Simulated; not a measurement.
# Calculated records

**GaAs wire along [111], 38 atoms a period, H-terminated: bands along the axis**

The cell holds 68 atoms: 19 Ga, 19 As and 30 H. Its edges and angles: a = 17.512 Å, b = 19.141 Å, c = 9.965 Å, α = 90.0°, β = 90.0°, γ = 90.0°. Vacuum lies along a and b. The structure's axis is c.

| Property | Result |
| --- | --- |
| method | DFT PBE, plane waves, PAW; relaxation of a wire's period; PAW set soft_1 (and 1 further level or step) |
| program | unnamed code |
| settings of one run | cutoff 420 eV, 1×1×9 k-mesh, Fermi-Dirac occupations, smearing width 0.05 eV, PAW set soft 1 |
| cost | 3 runs, 3.7 h in all on 4 threads of Arm Neoverse V1, shared host (the runs of this entry) |
| notes | Values taken over the cell’s volume include its vacuum. The program’s warnings: slots ram shed. |
| cell length, PBE | 9.965 Å |
| gap, PBE | 2.38 eV |

Under PBE the cell's length is 9.97 Å, and a gap of 2.38 eV makes it a semiconductor. Plain hydrogen on a compound's surface is a simple closure: it may leave surface states, and facets that end in unlike atoms put a field across the wire, both of which shrink the gap.

[Hosts, paths, dates, database ids (printed as entryN), source tags and the programs' standing remarks are cut or masked in the printed files.]
